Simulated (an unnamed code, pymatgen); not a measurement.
**Bi3Rh5: how the pattern answers Rh on site 3 exchanged with Bi on site 1**

Space group P-6m2 (no. 187), a = 4.0747 Å, c = 11.2816 Å.

```
site  atom    x    y       z
  2g    Bi    0    0  0.2706
  1e    Bi  2/3  1/3       0
  1f    Rh  2/3  1/3     1/2
  2h    Rh  1/3  2/3  0.3885
  2h    Rh  1/3  2/3  0.8722
```

The structure is made up (other elements in a known structure type) and was relaxed with DFT (PBE) in that symmetry; it need not be stable.

The pattern is calculated, not measured: kinematic powder X-ray diffraction, neutral independent atoms without anomalous dispersion, Lorentz-polarisation factor of an unpolarised beam without monochromator (pymatgen; isotropic B of 0.34 Å² (Bi) and 0.43 Å² (Rh)).

Radiation: Cu Kα1 X-rays, λ = 1.54056 Å; lines of intensity 0.1 or more. Sites are counted in the order of the table. The series: Rh on site 3 exchanged with Bi on site 1. At x = 0.5 the mixed sites hold 0.75 Bi, 0.25 Rh (multiplicity 2); 0.5 Rh, 0.5 Bi (multiplicity 1), and the other members scale with x.

The cell is held, so positions stay and only intensities move (strongest line of each pattern = 100).

| 2θ (°) | hkl | x = 0 | 0.08 | 0.15 | 0.25 | 0.5 |
| --- | --- | --- | --- | --- | --- | --- |
| 15.70 | 002 | 0.6 | 0.3 | 0.1 | <0.1 | 0.3 |
| 23.64 | 003 | 3.2 | 2.9 | 2.6 | 2.2 | 1.4 |
| 25.22 | 100 | 2.3 | 1.9 | 1.6 | 1.3 | 0.9 |
| 26.44 | 101 | 6.6 | 5.8 | 5.2 | 4.4 | 2.6 |
| 29.84 | 102 | 100.0 | 100.0 | 100.0 | 100.0 | 100.0 |
| 31.70 | 004 | 2.5 | 2.5 | 2.5 | 2.6 | 2.6 |
| 34.84 | 103 | 5.9 | 5.7 | 5.5 | 5.2 | 4.6 |
| 39.92 | 005 | 0.1 | 0.2 | 0.2 | 0.2 | 0.2 |
| 40.93 | 104 | 60.9 | 61.0 | 61.1 | 61.3 | 61.9 |
| 44.43 | 110 | 56.9 | 57.0 | 57.1 | 57.2 | 57.3 |
| 45.19 | 111 | 0.1 | <0.1 | <0.1 | <0.1 | <0.1 |
| 47.41 | 112 | 0.3 | 0.2 | <0.1 | <0.1 | 0.1 |
| 47.81 | 105 | 7.9 | 7.4 | 7.1 | 6.5 | 5.4 |
| 50.94 | 113 | 2.6 | 2.4 | 2.1 | 1.8 | 1.2 |
| 51.77 | 200 | 0.3 | 0.2 | 0.2 | 0.1 | <0.1 |
| 52.45 | 201 | 1.1 | 1.0 | 0.8 | 0.7 | 0.4 |
| 54.44 | 202 | 18.3 | 18.3 | 18.3 | 18.3 | 18.3 |

Among lines that reach an intensity of 2 and stay in both lists, at x = 0.5 004 rises most in proportion (2.5 to 2.6) and 101 falls most (6.6 to 2.6). Each list is scaled to its own strongest line, so a change of that line moves all others; ratios of lines are what counts.

The contrast between Rh and Bi is 38 electrons for X-rays and 2.65 fm for neutrons (5.88 and 8.532 fm).

The same ends with neutrons of λ = 1.225 Å (isotropic B of 0.79 Å² (Bi) and 1.21 Å² (Rh)), 2θ from 10° to 45°, the lines of either list (24 at most); a dash means under 0.1:

| 2θ (°) | hkl | x = 0 | 0.5 |
| --- | --- | --- | --- |
| 12.47 | 002 | - | 0.4 |
| 18.75 | 003 | 1.5 | 0.8 |
| 19.99 | 100 | 6.1 | 5.5 |
| 20.96 | 101 | 3.4 | 1.5 |
| 23.63 | 102 | 99.4 | 98.2 |
| 25.09 | 004 | 0.9 | 0.9 |
| 27.54 | 103 | 6.5 | 5.7 |
| 31.50 | 005 | 0.2 | 0.3 |
| 32.28 | 104 | 100.0 | 100.0 |
| 34.99 | 110 | 91.8 | 91.2 |
| 35.58 | 111 | - | 0.1 |
| 37.28 | 112 | - | 0.2 |
| 37.59 | 105 | 9.6 | 7.6 |
| 39.99 | 113 | 2.1 | 1.0 |
| 40.63 | 200 | 1.3 | 1.1 |
| 41.14 | 201 | 0.9 | 0.4 |
| 42.66 | 202 | 29.8 | 29.5 |
| 43.32 | 106 | 22.3 | 23.4 |
| 43.54 | 114 | 2.0 | 2.1 |
| 44.67 | 007 | 3.4 | 2.6 |

Wall times in the study that this comes from, which may hold more runs than are used here (Bi3Rh5), all on 4 threads of AMD EPYC 7B13 (Zen 3), shared host:

| program | run | level | atoms | k-mesh | cutoff | runs | wall time |
| --- | --- | --- | --- | --- | --- | --- | --- |
| pymatgen | X-ray powder pattern | – | – | – | – | 3 | 1.4 s each |
| pymatgen | neutron powder pattern | – | – | – | – | 2 | 1.4 s each |
| unnamed code | cell relaxation | PBE | 8 | 7×7×3 | 420 eV | 1 | 22 s |

[Logs are printed without paths, hosts, clocks, repeated set-up lines and the standing remarks that a program may print on its own settings, such as how far it seeks lower states.]

[A formula made up here can match a known compound.]
